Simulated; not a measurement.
The electronic bands computed for Mo wire along [111], 19 atoms a period.

Method: DFT PBE, plane waves, PAW; bands of a perfect wire; PAW set soft_1. Settings: cutoff 420 eV, 1×1×30 k-mesh, Fermi-Dirac occupations, smearing width 0.05 eV, PAW set soft 1. The program's warnings: xc potential rough in thin density.

Electronic bands along the path, in eV, zero at the Fermi level; # counts the bands kept:

```csv
point,#51,#52,#53,#54,#55,#56,#57,#58
Γ,-0.27,-0.26,-0.16,-0.04,0.38,0.41,0.42,0.85
halfway,-0.65,-0.57,-0.56,-0.39,-0.37,-0.21,-0.08,0.03
Z,0.53,0.54,0.78,0.81,0.90,0.93,0.94,1.02
```

**Question.** What are the main numbers here, and why do they look so?

An even count of 266 valence electrons could fill 133 bands, but bands overlap in energy here, so the system is a metal. Of the bands kept, 13 cross the Fermi level on this path.

Measured cost: 53 s on 4 threads of AMD EPYC 9R45 (Zen 5), shared host (SCF, bands and DOS, PBE, Mo, 19 atoms, k-mesh 1×1×30, cutoff 420 eV).

[Logs are printed without paths, hosts, clocks, repeated set-up lines and the standing remarks that a program may print on its own settings, such as how far it seeks lower states.]

[Hosts, paths, dates, database ids (printed as entryN), source tags and the programs' standing remarks are cut or masked in the printed files.]
